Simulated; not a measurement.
# CH2 on Al(110), hollow start, 2x2 cell: photoemission fingerprints, part 2 of 3

Aim: how the adsorbate changes the work function, the valence spectrum and the core levels in CH2 on Al(110), hollow start, 2x2 cell.

DFT, PBE, plane-wave PAW, default files, scalar-relativistic.

So far, work function, upper face (eV): step 2 (the clean face) 3.95; step 3 (relaxation) 3.84.

## Step 4: Bands by layer (continued)

A(k,E), middle over k along the path and E. Zero: Fermi level.

Ten even steps from '_' (0.01 eV⁻¹) to '@' (1.87 eV⁻¹), each cell a mean:
```
__....__....________--......::..**..%%++..__________..::..::__::..::..____
..______==..________..__::--::::..::**--......________..::......--______..
__________..::..__....----..::....@@::----..::......__..::::::..++________
________..==....::::::==..::::..**::++..::::::--::..........::::..________
__________..__--..____..::....**::..==**..::....::::..::__..::++..________
........____==..........--::++--..==..==----::....--==....::..==::........
..::........::__________..**--..==......##..::....::::..::..==____........
______________::____..--++::::--::______..++::--..____::::..==____________
____________..--==++**++--::::--__..______++----::....::--==..____________
__________..__::----::....++--______........**::------::..++______________
________..__..________..==::::..__________..----..::..::----..____________
......::____..__--------..__--__..__..........++::::==..**__..::________..
__..::....::__--......________......__........::##--::**::____..::..______
....______....::__..__..______--__..__________..--**::++::....____..::....
________..__==__________________....____......::..--@@......__..__________
______..__..__________________..--__......::......++##....::..__....______
........__--________________..____..::....____..**--..**........____......
____::..--______________....______++______..++##..____..++__........______
__..__..::....______....________..__==++**##==__________----__..........__
..____--______......__________..____==--::..______________++--__..........
....--________________________..__--________________________++--____......
__--::____________________....__::____________________________++++..______
```
Columns: k along the path (Å⁻¹) from 0 to 3.75 (not evenly spaced); rows upwards: E (eV) from -7.7 to 3.7.

A(k,E), bottom over k along the path and E. Zero: Fermi level.

Ten even steps from '0' (0.01 eV⁻¹) to '9' (2.06 eV⁻¹), each cell a mean:
```
2331143111321332628521100234331323322
2112531011113533326423211112421231122
0000114222344232193552321112444330000
0000243244352331724254464212224310000
0002111511123217324524225433135521000
2232004122324454132445422473242432222
3432232011111741422151421332324113333
1100100211246232310014353113323000011
0000002466752224230114344214561110000
0000121433210321113322535553341010000
0001201100012222000001332313332111110
2223112022221031212221142262412211112
0132231211101101311111126537100132110
2200122212121002121000123744211012222
1000213111100000221112343262211100011
1001110000000002203334311341231022101
1222020000000020013321014204122200121
0132200000001200050001341000313221000
1211221111221000202344200000221322111
2102001121100001102210000000032033322
3220000000000011020000000000003201333
0330000000000220100000000000000330000
```
Columns: k along the path (Å⁻¹) from 0 to 3.75 (not evenly spaced); rows upwards: E (eV) from -7.7 to 3.7.

Peaks of A(k,E) at the labelled points: for each region the eleven nearest the zero at most, each over 6 % of that point's highest, less those above the energy where the solved bands run out; weight and spread sum the levels within three half widths or 0.3 eV, so near peaks share levels. Peaks of the spectral function, the first 40 of 172 rows:

| point | weight on | E (eV) | A (1/eV) | weight near the peak | rms spread of levels (eV) |
| --- | --- | --- | --- | --- | --- |
| X | total | -6.46 | 2.051 | 0.876 | 0.047 |
| X | total | -5.78 | 1.206 | 0.496 | 0.054 |
| X | total | -4.86 | 1.596 | 0.948 | 0.189 |
| X | total | -4.46 | 0.837 | 0.959 | 0.199 |
| X | total | -3.34 | 2.037 | 1.188 | 0.162 |
| X | total | -2.18 | 1.462 | 0.751 | 0.099 |
| X | total | -1.26 | 0.464 | 0.183 | 0.059 |
| X | total | 0.12 | 2.188 | 1.192 | 0.096 |
| X | total | 0.84 | 1.243 | 0.719 | 0.101 |
| X | total | 2.08 | 0.272 | 0.11 | 0.133 |
| X | total | 3.16 | 2.148 | 1.033 | 0.103 |
| X | top | -5.78 | 0.514 | 0.227 | 0.078 |
| X | top | -4.86 | 0.578 | 0.328 | 0.178 |
| X | top | -4.46 | 0.261 | 0.337 | 0.204 |
| X | top | -3.32 | 0.567 | 0.346 | 0.166 |
| X | top | -2.18 | 0.397 | 0.204 | 0.094 |
| X | top | -1.26 | 0.183 | 0.083 | 0.075 |
| X | top | -0.74 | 0.081 | 0.035 | 0.183 |
| X | top | 0.12 | 0.556 | 0.285 | 0.086 |
| X | top | 0.96 | 0.367 | 0.214 | 0.11 |
| X | top | 2.08 | 0.128 | 0.063 | 0.137 |
| X | top | 3.16 | 0.619 | 0.29 | 0.097 |
| X | middle | -6.46 | 0.475 | 0.198 | 0.012 |
| X | middle | -5.78 | 0.289 | 0.117 | 0.011 |
| X | middle | -4.86 | 0.388 | 0.23 | 0.19 |
| X | middle | -4.46 | 0.204 | 0.232 | 0.196 |
| X | middle | -3.34 | 0.578 | 0.325 | 0.156 |
| X | middle | -2.18 | 0.312 | 0.159 | 0.102 |
| X | middle | -1.28 | 0.093 | 0.034 | 0.037 |
| X | middle | 0.12 | 0.497 | 0.283 | 0.101 |
| X | middle | 0.84 | 0.299 | 0.169 | 0.093 |
| X | middle | 2.08 | 0.042 | 0.014 | 0.129 |
| X | middle | 3.16 | 0.384 | 0.184 | 0.098 |
| X | bottom | -6.46 | 0.912 | 0.378 | 0.006 |
| X | bottom | -5.78 | 0.402 | 0.152 | 0.003 |
| X | bottom | -4.86 | 0.63 | 0.39 | 0.196 |
| X | bottom | -4.46 | 0.372 | 0.39 | 0.197 |
| X | bottom | -3.34 | 0.891 | 0.516 | 0.164 |
| X | bottom | -2.18 | 0.753 | 0.389 | 0.101 |
| X | bottom | -1.26 | 0.187 | 0.066 | 0.03 |

The DOS has structure finer than the step of the table below, so its rows give means over 0.5 eV, whole bins alone (the curve runs from -14.3 to 3.98 eV). Peaks (eV: height): total -6.03: 10.7, -0.93: 10.7, 1.57: 11.7, 2.38: 11.9; Al 3p -2.42: 7.54, 0.78: 8.13, 1.57: 7.77, 2.38: 7.90; Al 3s -4.83: 3.10, -3.33: 3.07, 0.17: 2.98, 0.97: 3.11; C 2p -6.03: 2.66, -3.33: 0.846; H 1s -12.32: 1.90, -6.03: 1.46.

Table of DOS by E, zero at the Fermi level; means over each step; values in states/eV/cell:

| E (eV) | total | Al 3p | Al 3s | C 2p | H 1s | C 2s |
| --- | --- | --- | --- | --- | --- | --- |
| -13.5 | 0 | 0 | 0 | 0 | 0 | 0 |
| -13.0 | 0.00181 | 2.1e-4 | 1.4e-4 | 6.4e-6 | 4.9e-4 | 9.4e-4 |
| -12.5 | 3.15 | 0.379 | 0.229 | 0.0116 | 0.852 | 1.64 |
| -12.0 | 0.853 | 0.105 | 0.0602 | 0.00321 | 0.231 | 0.444 |
| -11.5 | 0 | 0 | 0 | 0 | 0 | 0 |
| -11.0 | 0.0157 | 0.00341 | 0.0121 | 5.4e-5 | 4.1e-5 | 1.0e-4 |
| -10.5 | 1.29 | 0.393 | 0.881 | 0.00422 | 0.00324 | 0.00693 |
| -10.0 | 2.01 | 0.914 | 1.07 | 0.00622 | 0.00443 | 0.00693 |
| -9.5 | 2.07 | 1.15 | 0.901 | 0.00693 | 0.00406 | 0.00446 |
| -9.0 | 2.39 | 1.41 | 0.955 | 0.0105 | 0.00478 | 0.00393 |
| -8.5 | 3.89 | 2.23 | 1.59 | 0.0328 | 0.0142 | 0.00995 |
| -8.0 | 4.20 | 2.53 | 1.59 | 0.0444 | 0.0160 | 0.00717 |
| -7.5 | 4.06 | 2.51 | 1.45 | 0.0607 | 0.0202 | 0.00494 |
| -7.0 | 4.24 | 2.66 | 1.44 | 0.0880 | 0.0274 | 0.00344 |
| -6.5 | 4.75 | 2.79 | 1.50 | 0.299 | 0.132 | 0.00173 |
| -6.0 | 8.97 | 3.81 | 2.19 | 1.87 | 1.01 | 0.00217 |
| -5.5 | 6.67 | 3.42 | 2.22 | 0.672 | 0.293 | 5.7e-4 |
| -5.0 | 7.22 | 3.76 | 2.71 | 0.530 | 0.149 | 0.00322 |
| -4.5 | 6.71 | 3.67 | 2.38 | 0.484 | 0.0934 | 0.00833 |
| -4.0 | 6.55 | 3.72 | 2.16 | 0.516 | 0.0715 | 0.0146 |
| -3.5 | 7.96 | 4.63 | 2.42 | 0.723 | 0.0627 | 0.0190 |
| -3.0 | 8.22 | 5.24 | 2.11 | 0.673 | 0.0454 | 0.0184 |
| -2.5 | 9.66 | 6.88 | 1.97 | 0.599 | 0.0391 | 0.0209 |
| -2.0 | 9.00 | 6.65 | 1.80 | 0.359 | 0.0266 | 0.0141 |
| -1.5 | 7.20 | 5.26 | 1.55 | 0.190 | 0.0194 | 0.0175 |
| -1.0 | 8.89 | 6.00 | 2.36 | 0.195 | 0.0242 | 0.0296 |
| -0.5 | 7.52 | 4.97 | 2.11 | 0.103 | 0.0130 | 0.0151 |
| 0.0 | 9.08 | 5.65 | 2.77 | 0.121 | 0.0190 | 0.0403 |
| 0.5 | 9.80 | 6.54 | 2.59 | 0.0906 | 0.0303 | 0.0461 |
| 1.0 | 11.1 | 7.39 | 2.87 | 0.0966 | 0.0284 | 0.0442 |
| 1.5 | 11.0 | 7.36 | 2.65 | 0.0824 | 0.0309 | 0.0515 |
| 2.0 | 9.85 | 6.73 | 2.05 | 0.0773 | 0.0367 | 0.0464 |
| 2.5 | 10.6 | 6.92 | 2.32 | 0.110 | 0.0296 | 0.0589 |
| 3.0 | 12.2 | 7.60 | 2.49 | 0.0775 | 0.0703 | 0.0802 |
| 3.5 | 13.3 | 7.71 | 2.52 | 0.0729 | 0.0989 | 0.0763 |

Sums over each group's atoms; a table of it gives point samples, which can step over narrow peaks. The DOS of the group by E, zero at the Fermi level; 7 of 11 lines; values in states/eV:

| E (eV) | other layers: Al 3p | other layers: Al 3s | layer 2: Al 3p | layer 3: Al 3p | layer 1: Al 3p | layer 1: Al 3s | layer 2: Al 3s |
| --- | --- | --- | --- | --- | --- | --- | --- |
| -13.0 | 0 | 0 | 2.1e-6 | 0 | 1.2e-5 | 9.2e-6 | 0 |
| -12.5 | 0.00234 | 0.00124 | 0.0550 | 0.0129 | 0.340 | 0.234 | 0.0148 |
| -12.0 | 1.8e-4 | 8.9e-5 | 0.00483 | 0.00109 | 0.0331 | 0.0202 | 0.00115 |
| -11.5 | 0 | 0 | 0 | 0 | 0 | 0 | 0 |
| -11.0 | 3.5e-4 | 0.00108 | 1.6e-4 | 4.3e-5 | 2.8e-4 | 3.0e-4 | 7.5e-4 |
| -10.5 | 0.157 | 0.342 | 0.0832 | 0.0512 | 0.104 | 0.0958 | 0.243 |
| -10.0 | 0.337 | 0.345 | 0.214 | 0.213 | 0.158 | 0.101 | 0.260 |
| -9.5 | 0.438 | 0.306 | 0.305 | 0.334 | 0.178 | 0.0916 | 0.239 |
| -9.0 | 0.444 | 0.302 | 0.336 | 0.412 | 0.164 | 0.108 | 0.216 |
| -8.5 | 0.718 | 0.712 | 0.513 | 0.827 | 0.258 | 0.307 | 0.359 |
| -8.0 | 0.828 | 0.687 | 0.544 | 0.866 | 0.328 | 0.286 | 0.376 |
| -7.5 | 0.792 | 0.593 | 0.535 | 0.753 | 0.303 | 0.258 | 0.312 |
| -7.0 | 0.942 | 0.617 | 0.603 | 0.769 | 0.346 | 0.301 | 0.304 |
| -6.5 | 0.915 | 0.594 | 0.632 | 0.707 | 0.389 | 0.264 | 0.338 |
| -6.0 | 1.48 | 1.02 | 1.14 | 0.741 | 0.574 | 0.603 | 0.278 |
| -5.5 | 1.51 | 0.949 | 0.786 | 0.595 | 0.495 | 0.539 | 0.432 |
| -5.0 | 1.51 | 1.07 | 0.905 | 0.772 | 0.565 | 0.600 | 0.439 |
| -4.5 | 1.34 | 0.935 | 0.799 | 0.703 | 0.637 | 0.504 | 0.362 |
| -4.0 | 1.45 | 0.918 | 0.828 | 0.765 | 0.620 | 0.463 | 0.374 |
| -3.5 | 1.84 | 1.03 | 0.888 | 0.908 | 0.857 | 0.540 | 0.448 |
| -3.0 | 2.01 | 0.854 | 1.02 | 0.889 | 1.02 | 0.379 | 0.346 |
| -2.5 | 3.05 | 0.916 | 1.39 | 1.19 | 1.54 | 0.412 | 0.304 |
| -2.0 | 2.86 | 0.805 | 1.29 | 1.28 | 1.48 | 0.293 | 0.306 |
| -1.5 | 2.43 | 0.743 | 1.10 | 1.10 | 1.14 | 0.336 | 0.298 |
| -1.0 | 2.51 | 1.11 | 1.12 | 1.24 | 1.22 | 0.452 | 0.482 |
| -0.5 | 2.08 | 1.13 | 0.822 | 0.672 | 1.18 | 0.352 | 0.427 |
| 0.0 | 2.49 | 1.20 | 1.09 | 1.11 | 1.11 | 0.488 | 0.610 |
| 0.5 | 3.03 | 1.00 | 0.901 | 0.836 | 1.66 | 0.391 | 0.494 |
| 1.0 | 3.30 | 1.23 | 1.25 | 1.18 | 1.69 | 0.514 | 0.572 |
| 1.5 | 3.47 | 1.11 | 1.35 | 1.14 | 1.69 | 0.387 | 0.674 |
| 2.0 | 2.96 | 0.750 | 1.26 | 1.07 | 1.37 | 0.365 | 0.447 |
| 2.5 | 3.06 | 0.817 | 1.07 | 1.01 | 1.68 | 0.497 | 0.553 |
| 3.0 | 3.32 | 0.864 | 1.43 | 1.44 | 1.61 | 0.456 | 0.465 |
| 3.5 | 3.35 | 0.953 | 1.22 | 1.33 | 1.77 | 0.447 | 0.599 |

This run's widths, added to any smearing of the DOS itself: Gaussian 0.6 eV, Lorentzian 0.2 eV plus 0.03 an eV of depth. Intensity against binding energy, zero at the Fermi level; values in % of the maximum within 13 eV:

| binding energy (eV) | 21.2 eV | 100 eV | 400 eV | 1486.7 eV | 9251.7 eV |
| --- | --- | --- | --- | --- | --- |
| -1.0 | 1.02 | 3.27 | 3.76 | 3.68 | 3.50 |
| -0.5 | 2.29 | 9.18 | 11.0 | 11.0 | 10.5 |
| 0.0 | 9.05 | 42.5 | 52.4 | 52.3 | 50.2 |
| 0.5 | 15.5 | 72.8 | 88.3 | 86.8 | 82.7 |
| 1.0 | 19.9 | 81.8 | 95.9 | 91.9 | 86.4 |
| 1.5 | 21.7 | 77.8 | 86.4 | 78.9 | 72.4 |
| 2.0 | 30.3 | 89.3 | 93.4 | 82.4 | 74.3 |
| 2.5 | 41.9 | 99.3 | 99.8 | 89.5 | 81.6 |
| 3.0 | 47.5 | 96.8 | 97.7 | 93.2 | 88.1 |
| 3.5 | 48.2 | 91.6 | 94.8 | 95.7 | 92.8 |
| 4.0 | 42.9 | 81.3 | 87.2 | 90.9 | 89.4 |
| 4.5 | 43.1 | 80.9 | 89.6 | 95.8 | 95.3 |
| 5.0 | 49.9 | 83.7 | 91.7 | 99.1 | 99.1 |
| 5.5 | 72.5 | 89.7 | 86.2 | 90.7 | 90.0 |
| 6.0 | 98.8 | 98.7 | 82.0 | 83.0 | 81.5 |
| 6.5 | 51.2 | 68.0 | 66.3 | 68.0 | 66.7 |
| 7.0 | 20.1 | 49.0 | 58.3 | 61.2 | 60.2 |
| 7.5 | 12.9 | 44.5 | 56.8 | 60.7 | 60.0 |
| 8.0 | 10.2 | 42.0 | 55.7 | 60.5 | 60.3 |
| 8.5 | 8.19 | 37.5 | 50.9 | 56.2 | 56.3 |
| 9.0 | 5.78 | 28.9 | 39.6 | 44.0 | 44.2 |
| 9.5 | 4.49 | 23.8 | 33.1 | 37.6 | 38.0 |
| 10.0 | 4.03 | 21.7 | 31.1 | 36.6 | 37.5 |
| 10.5 | 2.92 | 16.7 | 23.1 | 27.3 | 28.0 |
| 11.0 | 1.39 | 11.8 | 12.7 | 13.0 | 12.2 |
| 11.5 | - | 20.0 | 15.6 | 11.8 | 8.39 |
| 12.0 | - | 61.4 | 43.2 | 28.5 | 16.4 |
| 12.5 | - | 80.1 | 55.8 | 36.2 | 20.2 |
| 13.0 | - | 30.4 | 21.5 | 14.2 | 8.23 |
| 13.5 | - | 9.73 | 7.13 | 4.98 | 3.17 |
| 14.0 | - | 4.71 | 3.60 | 2.66 | 1.84 |

Maxima picked by a test of local sharpness, so broad peaks and shoulders can be missing; peaks within 0.45 eV of a curve's cut are left out. Valence peaks, by row:

| photon energy (eV) | binding energy (eV) | height (% of the maximum within 13 eV) | main shell | its share (%) |
| --- | --- | --- | --- | --- |
| 21.2 | 5.95 | 100 | C 2p | 64.29 |
| 21.2 | 3.35 | 48.77 | C 2p | 77.36 |
| 100 | 12.35 | 86.3 | C 2s | 88.24 |
| 100 | 5.9 | 100 | C 2p | 38.49 |
| 100 | 2.55 | 99.34 | Al 3p | 52.36 |
| 100 | 1 | 81.87 | Al 3p | 56.48 |
| 400 | 12.35 | 60.17 | C 2s | 87.51 |
| 400 | 4.85 | 92.43 | Al 3s | 67.46 |
| 400 | 2.45 | 100 | Al 3s | 48.99 |
| 400 | 0.9 | 96.37 | Al 3s | 54.88 |
| 1487 | 12.35 | 38.99 | C 2s | 81.81 |
| 1487 | 4.85 | 100 | Al 3s | 89.56 |
| 1487 | 3.35 | 96.56 | Al 3s | 85.49 |
| 1487 | 0.9 | 92.73 | Al 3s | 82.78 |
| 9252 | 12.35 | 21.75 | C 2s | 69.52 |
| 9252 | 4.85 | 100 | Al 3s | 98.57 |
| 9252 | 3.4 | 93.21 | Al 3s | 97.86 |
| 9252 | 0.85 | 87.44 | Al 3s | 97.3 |

The planar mean, electrostatic potential oscillates, so the rows of the table below give means over windows of 1 Å about each position, cut where the curve ends. Its maxima inside the range that stand out by 2 % of the span (Å: eV): 8.9: -4.19, 10.4: -4.25, 11.8: -4.30. Its minima: 8.2: -5.15, 9.7: -5.22, 11.1: -5.31, 12.5: -5.66.

From the Fermi level. The planar mean, electrostatic potential by z; means over each step:

| z (Å) | planar mean, electrostatic potential (eV) |
| --- | --- |
| 0 | 3.94 |
| 1 | 3.96 |
| 2 | 3.96 |
| 3 | 3.96 |
| 4 | 3.95 |
| 5 | 3.87 |
| 6 | 2.90 |
| 7 | -1.94 |
| 8 | -4.64 |
| 9 | -4.49 |
| 10 | -4.70 |
| 11 | -4.92 |
| 12 | -4.80 |
| 13 | -4.34 |
| 14 | -0.802 |
| 15 | 2.08 |
| 16 | 3.73 |
| 17 | 3.89 |
| 18 | 3.90 |
| 19 | 3.90 |
| 20 | 3.90 |
| 21 | 3.90 |
| 22 | 3.91 |

The intensity has structure finer than the step of the table below, so its rows give means over 1 eV, whole bins alone (the curve runs from -14.3 to 1.38 eV). Peaks (eV: height): C K -6.0: 98.8, -3.3: 46.1; C K, E along x -6.0: 250; C K, E along y -2.8: 98.6; C K, E along z -4.8: 66.5; Al K-beta -2.2: 99.9.

Shapes are the site's partial DOS without matrix elements, which overweights lines from ligand s bands. The intensity by emission energy less the core level's binding energy, zero at the Fermi level; means over each step; 7 of 9 lines; values in % of the unpolarised maximum:

| emission energy less the core level's binding energy (eV) | C K | C K, E along x | C K, E along y | C K, E along z | Al K-beta | Al K-beta, E along x | Al K-beta, E along y |
| --- | --- | --- | --- | --- | --- | --- | --- |
| -13 | 0.282 | 0.198 | 0.0871 | 0.561 | 2.23 | 1.37 | 3.17 |
| -12 | 0.476 | 0.270 | 0.114 | 1.04 | 3.59 | 2.19 | 5.11 |
| -11 | 0.373 | 0.396 | 0.159 | 0.564 | 4.80 | 4.36 | 5.05 |
| -10 | 0.783 | 0.663 | 0.324 | 1.36 | 13.9 | 14.4 | 15.2 |
| -9 | 1.64 | 1.29 | 0.697 | 2.92 | 24.6 | 25.2 | 26.4 |
| -8 | 4.01 | 3.47 | 1.68 | 6.88 | 36.3 | 36.4 | 38.5 |
| -7 | 11.4 | 18.7 | 3.10 | 12.3 | 42.0 | 45.4 | 47.9 |
| -6 | 68.7 | 161 | 7.14 | 37.6 | 52.1 | 50.8 | 57.1 |
| -5 | 36.7 | 30.8 | 18.4 | 60.8 | 56.6 | 54.5 | 69.9 |
| -4 | 35.5 | 5.86 | 44.2 | 56.4 | 61.9 | 60.4 | 77.5 |
| -3 | 42.9 | 3.26 | 93.1 | 32.3 | 83.3 | 78.4 | 85.2 |
| -2 | 24.5 | 2.09 | 58.1 | 13.3 | 93.3 | 86.2 | 90.5 |
| -1 | 11.8 | 0.836 | 22.5 | 12.0 | 82.7 | 80.3 | 71.4 |
| 0 | 4.36 | 0.354 | 8.32 | 4.13 | 43.3 | 44.2 | 36.2 |

Sums over each group's atoms; left-over states aren't shared out by site. Site centres, by row:

| group | element | shell | occupied states | centre of occupied part (eV) | centre up to the window's top (eV) |
| --- | --- | --- | --- | --- | --- |
| adsorbate | H | 1s | 1.581 | -7.802 | -6.6 |
| adsorbate | C | 2s | 1.156 | -11.48 | -9.132 |
| adsorbate | C | 2p | 3.774 | -4.4 | -3.845 |
| layer 1 | Al | 3s | 3.907 | -4.835 | -2.686 |
| layer 1 | Al | 3p | 7.197 | -3.715 | -0.9469 |
| layer 2 | Al | 3s | 3.709 | -4.926 | -2.38 |
| layer 2 | Al | 3p | 8.257 | -4.18 | -1.869 |
| layer 3 | Al | 3s | 3.572 | -5.032 | -2.277 |
| layer 3 | Al | 3p | 8.195 | -4.38 | -2.014 |
| other layers | Al | 3s | 8.289 | -4.512 | -2.477 |
| other layers | Al | 3p | 15.34 | -3.718 | -1.091 |

The broadened DOS, unweighted empty DOS by E, zero at the Fermi level; read off at these points:

| E (eV) | broadened DOS, unweighted empty DOS (states/eV/cell) |
| --- | --- |
| -0.93 | 0.00147 |
| -0.82 | 0.00613 |
| -0.62 | 0.0694 |
| -0.53 | 0.190 |
| -0.33 | 0.949 |
| -0.23 | 1.75 |
| -0.03 | 4.23 |
| 0.07 | 5.65 |
| 0.28 | 8.04 |
| 0.38 | 8.89 |
| 0.57 | 10.1 |
| 0.68 | 10.5 |
| 0.88 | 11.0 |
| 0.97 | 11.0 |
| 1.18 | 10.9 |
| 1.27 | 10.9 |
| 1.48 | 10.8 |
| 1.57 | 10.7 |
| 1.77 | 10.3 |
| 1.88 | 10.2 |
| 2.08 | 10.3 |
| 2.17 | 10.4 |
| 2.38 | 10.6 |
| 2.48 | 10.7 |
| 2.67 | 10.9 |
| 2.77 | 11.2 |
| 2.98 | 11.9 |
| 3.08 | 12.3 |
| 3.27 | 12.8 |
| 3.38 | 13.0 |

The spectra weight each projected shell by its atomic cross section (Dirac–Hartree–Slater) and angular factor, for linear light with the analyser at 0° from the polarisation. Broadening, on top of any smearing of the DOS itself: a Gaussian of 0.6 eV and a Lorentzian of 0.2 eV plus 0.03 times the binding energy (full widths), Fermi edge at 77 K. Each atom is damped by exp[−depth/(λ cos θ)], θ = 0° from the normal, λ from the universal curve. Curves are cut 10 eV under the photon energy, above any shell that the free atom's threshold puts out of reach, or at the lower edge of the window: 11.2 eV at 21.2 eV, 14.3 eV at 100 eV, 14.3 eV at 400 eV, 14.3 eV at 1486.7 eV and 14.3 eV at 9251.7 eV. Dipole terms alone, which is rough above 3 keV; no background, satellites or final-state effects.

Share of each shell in the spectrum's area (%), by photon energy:

| shell | 21.2 eV | 100 eV | 400 eV | 1486.7 eV | 9251.7 eV |
| --- | --- | --- | --- | --- | --- |
| H 1s | 15.8 | 2.0 | 0.3 | 0.1 | 0.0 |
| C 2s | 0.5 | 13.5 | 8.9 | 5.5 | 2.7 |
| C 2p | 64.6 | 15.7 | 1.9 | 0.2 | 0.0 |
| Al 3s | 15.5 | 30.0 | 56.0 | 82.1 | 95.6 |
| Al 3p | 3.5 | 38.9 | 32.9 | 12.1 | 1.6 |

Measured cost: 51 s on 4 threads of AMD EPYC 9R14 (Zen 4), shared host (SCF, states at listed k-points, fields at the nuclei and DOS, PBE, Al20H2C, 23 atoms, k-mesh 6×8×1, cutoff 420 eV).

(Continued in part 3 of 3.)

[Logs are printed without paths, hosts, clocks, repeated set-up lines and the standing remarks that a program may print on its own settings, such as how far it seeks lower states.]

[Hosts, paths, dates, database ids (printed as entryN), source tags and the programs' standing remarks are cut or masked in the printed files.]

[Maps of the electrostatic potential energy from the program leave out the sawtooth potential of an applied field or a dipole correction, so their vacuum need not be flat; work functions include it.]
